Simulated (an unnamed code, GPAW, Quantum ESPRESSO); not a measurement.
# Photoemission of the MXene Zr3N2 with Br ends, part 3 of 7

Wanted: the XPS lines and the band structure of the MXene Zr3N2 with Br ends.

unnamed code, Quantum ESPRESSO 7.5 and GPAW 26.7.0; DFT, PBEsol, plane-wave PAW, default files, scalar-relativistic (the session's first sound run).

So far, work function, upper face (eV): step 2 (relaxing the atoms) 3.55.

## (3) Layer-resolved bands, DOS and potential (continued)

Regions along c: top from 13.6 to 20.1 Å, middle from 9.9 to 13.6 Å.

States with weight above 0.08 nearest the zero at K of the zone, within the window kept, -7.6 to 2.4 eV (levels that the program groups as degenerate share a row):

```csv
E (eV),"weight, total","weight, top","weight, middle"
-6.22,1.00,0.11,0.78
-5.45,1.00,0.40,0.19
-5.26,1.00,0.47,0.05
-5.07,2.00,0.30,1.40
-4.77,2.00,0.31,1.37
-4.75,1.00,0.20,0.61
-0.19,1.00,0.24,0.52
-0.04,2.00,0.47,1.05
0.67,1.00,0.39,0.22
1.24,2.00,0.70,0.60
```

States with weight above 0.08 nearest the zero at Γ of the zone, within the window kept, -7.6 to 2.4 eV (levels that the program groups as degenerate share a row):

```csv
E (eV),"weight, total","weight, top","weight, middle"
-4.82,2.00,0.37,1.25
-4.17,1.00,0.28,0.45
-2.88,2.00,0.93,0.13
-2.65,2.00,0.87,0.25
-0.72,2.00,0.38,1.24
0.22,1.00,0.18,0.63
0.63,1.00,0.26,0.47
0.71,2.00,0.75,0.49
0.98,1.00,0.25,0.50
1.81,2.00,0.52,0.96
```

States with weight above 0.08 nearest the zero at M of the zone, within the window kept, -7.6 to 2.4 eV (levels that the program groups as degenerate share a row):

```csv
E (eV),"weight, total","weight, top","weight, middle"
-4.74,1.00,0.22,0.56
-4.51,1.00,0.27,0.46
-3.83,1.00,0.46,0.09
-3.60,1.00,0.36,0.29
-3.11,1.00,0.19,0.61
-0.31,1.00,0.28,0.43
1.91,1.00,0.26,0.48
2.09,1.00,0.36,0.28
2.11,1.00,0.24,0.51
2.17,1.00,0.22,0.55
```

The largest force component on a free atom is 0.002 eV/Å, so the atoms are at rest for these settings too. At the Fermi level the DOS is 2.19 states/eV a cell, and on the broadened curves Zr 4d holds 78 % of the total there.

## (4) Quantum ESPRESSO: self-consistent run

This step: DFT, PBEsol, plane waves, ultrasoft GBRV pseudopotentials, scalar-relativistic (Quantum ESPRESSO 7.5).

The main run's cell is run in Quantum ESPRESSO, with other potentials, to see which digits hang on the program.

scf.in reads:

```
&control
  calculation = 'scf'
  prefix = 'pes'
  outdir = './tmp'
  pseudo_dir = './pp'
  tprnfor = .true.
/
&system
  ibrav = 0
  nat = 7
  ntyp = 3
  ecutwfc = 40.0
  ecutrho = 200.0
  occupations = 'smearing'
  nbnd = 38
  smearing = 'fd'
  degauss = 0.00367
/
&electrons
  conv_thr = 4.2e-08
  mixing_beta = 0.3
  electron_maxstep = 120
  mixing_mode = 'local-TF'
/
ATOMIC_SPECIES
Br 79.9040 br_pbesol_v1.4.uspp.F.UPF
Zr 91.2240 zr_pbesol_v1.uspp.F.UPF
N 14.0070 n_pbesol_v1.2.uspp.F.UPF
CELL_PARAMETERS angstrom
 3.370203712 0.000000000 0.000000000
 -1.685101856 2.918682031 0.000000000
 0.000000000 0.000000000 23.500000000
ATOMIC_POSITIONS crystal
Br 0.666666667 0.333333333 0.685375792
Zr 0.333333333 0.666666667 0.602146007
N 0.000000000 -0.000000000 0.555319439
Zr 0.666666667 0.333333333 0.500000000
N 0.333333333 0.666666667 0.444680561
Zr 0.000000000 -0.000000000 0.397853993
Br 0.666666667 0.333333333 0.314624208
K_POINTS automatic
12 12 1 0 0 0
```

Launch:

```console
> OMP_NUM_THREADS=1 mpirun -n 8 pw.x -nk 8 -in scf.in > scf.out
```

Numbers of over 12 decimals in the logs are rounded to 6 here.

The program printed:

```text
Program PWSCF v.7.5 starts

     This program is part of the open-source Quantum ESPRESSO suite
     for quantum simulation of materials; please cite
         "P. Giannozzi et al., J. Phys.:Condens. Matter 21 395502 (2009);
         "P. Giannozzi et al., J. Phys.:Condens. Matter 29 465901 (2017);
         "P. Giannozzi et al., J. Chem. Phys. 152 154105 (2020);
          URL
     in publications or presentations arising from this work. More details at

     Parallel version (MPI & OpenMP), running on       8 processor cores
     Number of MPI processes:                 8
     Threads/MPI process:                     1

     MPI processes distributed on     1 nodes
     55376 MiB available memory on the printing compute node when the environment starts

     Current dimensions of program PWSCF are:
     Max number of different atomic species (ntypx) = 10
     Max number of k-points (npk) =  40000
     Max angular momentum in pseudopotentials (lmaxx) =  4
     Message from routine setup:
     using ibrav=0 with symmetry is DISCOURAGED, use correct ibrav instead

     K-points division:     npool     =       8
     Subspace diagonalization in iterative solution of the eigenvalue problem:
     a serial algorithm will be used

     G-vector sticks info
     --------------------
     sticks:   dense  smooth     PW     G-vecs:    dense   smooth      PW
     Sum         559     439    139                74485    53237    8913

     Using Slab Decomposition

     bravais-lattice index     =            0
     lattice parameter (alat)  =       6.3688  a.u.
     unit-cell volume          =    1559.9382 (a.u.)^3
     number of atoms/cell      =            7
     number of atomic types    =            3
     number of electrons       =        60.00
     number of Kohn-Sham states=           38
     kinetic-energy cutoff     =      40.0000  Ry
     charge density cutoff     =     200.0000  Ry
     scf convergence threshold =      4.2E-08
     mixing beta               =       0.3000
     number of iterations used =            8  local-TF  mixing
     Exchange-correlation= SLA  PW   PSX  PSC
                           (   1   4  10   8   0   0   0)

     celldm(1)=   6.368762  celldm(2)=   0.000000  celldm(3)=   0.000000
     celldm(4)=   0.000000  celldm(5)=   0.000000  celldm(6)=   0.000000

     crystal axes: (cart. coord. in units of alat)
               a(1) = (   1.000000   0.000000   0.000000 )
               a(2) = (  -0.500000   0.866025   0.000000 )
               a(3) = (   0.000000   0.000000   6.972872 )

     reciprocal axes: (cart. coord. in units 2 pi/alat)
               b(1) = (  1.000000  0.577350 -0.000000 )
               b(2) = (  0.000000  1.154701  0.000000 )
               b(3) = (  0.000000 -0.000000  0.143413 )

     PseudoPot. # 1 for Br read from file:
     ./pp/br_pbesol_v1.4.uspp.F.UPF
     Pseudo is Ultrasoft + core correction, Zval =  7.0
     Generated by new atomic code, or converted to UPF format
     Using radial grid of  879 points,  6 beta functions with:
                l(1) =   0
                l(2) =   0
                l(3) =   1
                l(4) =   1
                l(5) =   2
                l(6) =   2
     Q(r) pseudized with  8 coefficients,  rinner =    1.200   1.200   1.200
                                                       1.200   1.200

     PseudoPot. # 2 for Zr read from file:
     ./pp/zr_pbesol_v1.uspp.F.UPF
     Pseudo is Ultrasoft + core correction, Zval = 12.0
     Generated by new atomic code, or converted to UPF format
     Using radial grid of  887 points,  6 beta functions with:
                l(1) =   0
                l(2) =   0
                l(3) =   1
                l(4) =   1
                l(5) =   2
                l(6) =   2
     Q(r) pseudized with  6 coefficients,  rinner =    1.200   1.200   1.200
                                                       1.200   1.200

     PseudoPot. # 3 for N  read from file:
     ./pp/n_pbesol_v1.2.uspp.F.UPF
     Pseudo is Ultrasoft + core correction, Zval =  5.0
     Generated by new atomic code, or converted to UPF format
     Using radial grid of  729 points,  4 beta functions with:
                l(1) =   0
                l(2) =   0
                l(3) =   1
                l(4) =   1
     Q(r) pseudized with  8 coefficients,  rinner =    0.900   0.900   0.900

     atomic species   valence    mass     pseudopotential
     Br                7.00    79.90400     Br( 1.00)
     Zr               12.00    91.22400     Zr( 1.00)
     N                 5.00    14.00700     N ( 1.00)

     12 Sym. Ops., with inversion, found ( 6 have fractional translation)

   Cartesian axes

     site n.     atom                  positions (alat units)
         1        Br     tau(   1) = (   0.5000000   0.2886751   4.7790379  )
         2        Zr     tau(   2) = (  -0.0000000   0.5773503   4.1986872  )
         3        N      tau(   3) = (   0.0000000   0.0000000   3.8721715  )
         4        Zr     tau(   4) = (   0.5000000   0.2886751   3.4864361  )
         5        N      tau(   5) = (  -0.0000000   0.5773503   3.1007008  )
         6        Zr     tau(   6) = (   0.0000000   0.0000000   2.7741851  )
         7        Br     tau(   7) = (   0.5000000   0.2886751   2.1938344  )

     number of k points=    19  Fermi-Dirac smearing, width (Ry)=  0.0037
                       cart. coord. in units 2pi/alat
        k(    1) = (   0.0000000   0.0000000   0.0000000), wk =   0.0138889
        k(    2) = (   0.0000000   0.0962250   0.0000000), wk =   0.0833333
        k(    3) = (   0.0000000   0.1924501   0.0000000), wk =   0.0833333
        k(    4) = (   0.0000000   0.2886751   0.0000000), wk =   0.0833333
        k(    5) = (   0.0000000   0.3849002   0.0000000), wk =   0.0833333
        k(    6) = (   0.0000000   0.4811252   0.0000000), wk =   0.0833333
        k(    7) = (   0.0000000  -0.5773503   0.0000000), wk =   0.0416667
        k(    8) = (   0.0833333   0.1443376   0.0000000), wk =   0.0833333
        k(    9) = (   0.0833333   0.2405626   0.0000000), wk =   0.1666667
        k(   10) = (   0.0833333   0.3367877   0.0000000), wk =   0.1666667
        k(   11) = (   0.0833333   0.4330127   0.0000000), wk =   0.1666667
        k(   12) = (   0.0833333   0.5292377   0.0000000), wk =   0.1666667
        k(   13) = (   0.1666667   0.2886751   0.0000000), wk =   0.0833333
        k(   14) = (   0.1666667   0.3849002   0.0000000), wk =   0.1666667
        k(   15) = (   0.1666667   0.4811252   0.0000000), wk =   0.1666667
        k(   16) = (   0.1666667   0.5773503   0.0000000), wk =   0.0833333
[...]
Davidson diagonalization with overlap
     ethr =  1.65E-09,  avg # of iterations =  1.6

     negative rho (up, down):  1.807E-01 0.000E+00

     total energy              =    -419.44188447 Ry
     estimated scf accuracy    <       0.00000262 Ry

     iteration # 19     ecut=    40.00 Ry     beta= 0.30
     Davidson diagonalization with overlap
     ethr =  1.65E-09,  avg # of iterations =  2.0

     negative rho (up, down):  1.807E-01 0.000E+00

     total energy              =    -419.44188432 Ry
     estimated scf accuracy    <       0.00000088 Ry

     iteration # 20     ecut=    40.00 Ry     beta= 0.30
     Davidson diagonalization with overlap
     ethr =  1.47E-09,  avg # of iterations =  2.9

     negative rho (up, down):  1.807E-01 0.000E+00

     total energy              =    -419.44188450 Ry
     estimated scf accuracy    <       0.00000006 Ry

     iteration # 21     ecut=    40.00 Ry     beta= 0.30
     Davidson diagonalization with overlap
     ethr =  1.06E-10,  avg # of iterations =  6.6

     negative rho (up, down):  1.807E-01 0.000E+00

     total energy              =    -419.44188448 Ry
     estimated scf accuracy    <       0.00000029 Ry

     iteration # 22     ecut=    40.00 Ry     beta= 0.30
     Davidson diagonalization with overlap
     ethr =  1.06E-10,  avg # of iterations =  4.5

     negative rho (up, down):  1.807E-01 0.000E+00

     End of self-consistent calculation

          k = 0.0000 0.0000 0.0000 (  6617 PWs)   bands (ev):

   -44.5331 -44.5105 -44.2010 -23.2123 -22.8441 -22.3972 -22.3972 -22.3808
   -22.3808 -22.1559 -22.0700 -22.0700 -12.4619 -12.4333 -10.5355  -9.6125
    -2.4081  -1.4061  -0.7860  -0.7860  -0.4102   0.2641   0.2641   0.9054
     2.2049   2.2049   2.4286   2.4286   4.3555   4.3555   5.3060   5.7119
     5.7894   5.7894   6.0650   6.8941   6.8941   7.5605

          k = 0.0000 0.0962 0.0000 (  6699 PWs)   bands (ev):

   -44.5278 -44.5065 -44.1983 -23.1937 -22.8456 -22.4460 -22.4338 -22.4108
   -22.3898 -22.1438 -22.1021 -22.0745 -12.4002 -12.3772 -10.4770  -9.6416
    -2.2653  -1.5338  -0.7286  -0.6607  -0.4916   0.2752   0.3909   0.8329
     1.7854   1.9026   2.1027   2.2757   4.1286   4.5258   5.1199   5.6892
     5.8067   5.9114   6.6152   6.9814   6.9862   7.5621

          k = 0.0000 0.1925 0.0000 (  6715 PWs)   bands (ev):

   -44.5133 -44.4954 -44.1910 -23.1438 -22.8569 -22.5772 -22.5520 -22.4471
   -22.4146 -22.1811 -22.1333 -22.0872 -12.2328 -12.2218 -10.3208  -9.7208
    -1.9098  -1.5531  -1.0160  -0.5880  -0.0589   0.2928   0.3855   0.5499
     0.8024   1.0779   1.8474   1.9774   3.5449   4.8784   4.9552   5.7221
     5.8544   6.2072   7.0466   7.2195   7.3590   7.9629

          k = 0.0000 0.2887 0.0000 (  6719 PWs)   bands (ev):

   -44.4933 -44.4803 -44.1811 -23.0865 -22.9022 -22.7093 -22.7036 -22.4949
   -22.4483 -22.2673 -22.1422 -22.1056 -12.0063 -12.0043 -10.1395  -9.7989
    -1.6808  -1.3357  -1.0259  -0.4705  -0.4573  -0.3546   0.2658   0.3046
     0.4075   0.7997   1.5768   1.7090   2.9199   4.7752   5.5569   5.6495
     6.0186   6.6301   7.2045   7.4986   7.6702   8.5632

          k = 0.0000 0.3849 0.0000 (  6671 PWs)   bands (ev):

[...]
6.3372   7.1438   7.3082   7.8381   7.8968   8.9316

          k = 0.0000 0.4811 0.0000 (  6649 PWs)   bands (ev):

[...]
6.9458   7.2493   7.6327   8.0318   8.1914   8.7184

          k = 0.0000-0.5774 0.0000 (  6662 PWs)   bands (ev):

[...]
7.1941   7.2576   7.8503   7.9948   8.1264   8.1526

          k = 0.0833 0.1443 0.0000 (  6707 PWs)   bands (ev):

[...]
5.8909   5.9398   7.0720   7.1165   7.2334   7.9307

          k = 0.0833 0.2406 0.0000 (  6710 PWs)   bands (ev):

[...]
5.9246   6.3192   7.3159   7.4015   7.7166   8.0613

          k = 0.0833 0.3368 0.0000 (  6671 PWs)   bands (ev):

[...]
6.4321   6.9220   7.4726   7.6457   7.9318   8.5524

          k = 0.0833 0.4330 0.0000 (  6665 PWs)   bands (ev):

[...]
7.0239   7.4270   7.5222   7.9822   8.1045   8.8220

          k = 0.0833 0.5292 0.0000 (  6644 PWs)   bands (ev):

[...]
7.1622   7.3931   7.7007   8.0859   8.3080   8.7021

          k = 0.1667 0.2887 0.0000 (  6669 PWs)   bands (ev):

[...]
6.5771   6.8654   7.6226   7.7380   7.9980   8.2101

          k = 0.1667 0.3849 0.0000 (  6636 PWs)   bands (ev):

[...]
7.1905   7.4736   7.7237   7.9324   8.2172   8.6516

          k = 0.1667 0.4811 0.0000 (  6638 PWs)   bands (ev):

[...]
7.0651   7.5729   7.8967   8.1240   8.5397   8.6342

          k = 0.1667 0.5774 0.0000 (  6618 PWs)   bands (ev):

[...]
6.7689   7.2471   7.8813   8.3569   8.6780   8.7897

          k = 0.2500 0.4330 0.0000 (  6634 PWs)   bands (ev):

[...]
7.0599   7.6129   7.7347   8.2794   8.7513   8.8724

          k = 0.2500 0.5292 0.0000 (  6626 PWs)   bands (ev):

   -44.4450 -44.4443 -44.1580 -23.0598 -22.9805 -22.9001 -22.7982 -22.7202
   -22.6951 -22.3311 -22.2700 -22.1898 -11.4441 -11.4428  -9.9408  -9.7276
    -1.7448  -1.6821  -1.1613  -0.6649  -0.5953  -0.4953  -0.3974   0.0861
     0.1860   0.2666   0.3147   0.4009   3.9657   5.0482   5.3883   6.0457
     6.4228   6.9334   8.0084   8.4876   8.8077   9.1232

          k = 0.3333 0.5774 0.0000 (  6636 PWs)   bands (ev):

   -44.4422 -44.4422 -44.1567 -22.9744 -22.9744 -22.9599 -22.7789 -22.7563
   -22.7563 -22.3052 -22.3052 -22.1991 -11.4060 -11.4056  -9.8296  -9.8296
    -1.3050  -1.3050  -1.2454  -1.2454  -1.1441  -0.3675  -0.1825   0.0037
     0.0037   0.3117   0.3117   0.3225   4.8919   5.0385   5.0385   5.7505
     6.3247   6.3247   8.2374   8.5467   8.5467   9.4573

     the Fermi energy is     5.0812 ev

!    total energy              =    -419.44188452 Ry
     estimated scf accuracy    <       0.00000004 Ry
     smearing contrib. (-TS)   =      -0.00133306 Ry
     internal energy E=F+TS    =    -419.44055147 Ry

     The total energy is F=E-TS. E is the sum of the following terms:
     one-electron contribution =   -3516.93714381 Ry
     hartree contribution      =    1770.02056210 Ry
     xc contribution           =    -103.55393640 Ry
     ewald contribution        =    1431.02996664 Ry

     convergence has been achieved in  22 iterations

     negative rho (up, down):  1.807E-01 0.000E+00

     Forces acting on atoms (cartesian axes, Ry/au):

     atom    1 type  1   force =     0.00000000    0.00000000    0.00012563
     atom    2 type  2   force =     0.00000000    0.00000000   -0.00051193
     atom    3 type  3   force =    -0.00000000    0.00000000    0.00030829
     atom    4 type  2   force =     0.00000000    0.00000000    0.00000000
     atom    5 type  3   force =     0.00000000    0.00000000   -0.00030829
     atom    6 type  2   force =     0.00000000   -0.00000000    0.00051193
     atom    7 type  1   force =     0.00000000    0.00000000   -0.00012563

     Total force =     0.000864     Total SCF correction =     0.000798
     SCF correction compared to forces is large: reduce conv_thr to get better values

     XML data file, charge density, pseudopotentials, collected wavefunctions

     Called by init_run:

     Called by electrons:

     Called by c_bands:

     Called by *egterg:

     Called by h_psi:

     General routines

     Parallel routines

=------------------------------------------------------------------------------=
   JOB DONE.
=------------------------------------------------------------------------------=
```

This step gave:

```yaml
free_energy: -5706.7976 eV
fermi_energy: 5.081 eV
```

## (5) Quantum ESPRESSO: planar potential

pp.x writes the bare plus Hartree potential and average.x takes its planar mean, whose flat part in the vacuum is the vacuum level.

pp.in reads:

```
&inputpp
  prefix = 'pes'
  outdir = './tmp'
  filplot = 'v.dat'
  plot_num = 11
/
```

average.in reads:

```
1
v.dat
1.0
400
3
3.779
```

Launch:

```console
> OMP_NUM_THREADS=1 pp.x -in pp.in > pp.out
> OMP_NUM_THREADS=1 average.x < average.in > average.out
```

The program printed:

```text
[banner, memory and clock lines left out]
Program POST-PROC v.7.5 starts

          URL

     ./tmp/pes.save/

     IMPORTANT: XC functional enforced from input :
     Exchange-correlation= PBESOL
                           (   1   4  10   8   0   0   0)
     Any further DFT definition will be discarded
     Please, verify this is what you really want

     G-vector sticks info

     negative rho (up, down):  1.807E-01 0.000E+00

     Calling punch_plot, plot_num =  11
     Writing data to file  v.dat
     Message from routine chdens:
     namelist plot not found or invalid, exiting
```

This step gave:

```yaml
work_function_upper_face: 3.548 eV
work_function_lower_face: 3.548 eV
```

From the Fermi level. Table of planar mean, electrostatic potential by z:

z (Å), planar mean, electrostatic potential (eV) and a bar from the least value:
```
        0        3.5 ############################
        1        3.5 ############################
        2        3.5 ############################
        3        3.5 ############################
        4        3.5 ############################
        5        3.5 ############################
        6        2.9 ###########################
        7       -1.3 #######################
        8       -5.4 ###################
        9      -18.7 #####
       10      -11.2 #############
       11       -7.6 ################
       12      -21.2 ###
       13      -10.6 #############
       14      -23.7 
       15       -5.2 ###################
       16        5.8 ##############################
       17        0.4 #########################
       18        3.4 ############################
       19        3.5 ############################
       20        3.5 ############################
       21        3.5 ############################
       22        3.5 ############################
       23        3.5 ############################
```

(Continued in part 4 of 7.)

[Logs are printed without paths, hosts, clocks, repeated set-up lines and the standing remarks that a program may print on its own settings, such as how far it seeks lower states.]

[Hosts, paths, dates, database ids (printed as entryN), source tags and the programs' standing remarks are cut or masked in the printed files.]

[Maps of the electrostatic potential energy from the unnamed code leave out the sawtooth potential of an applied field or a dipole correction, so their vacuum need not be flat; work functions include it.]
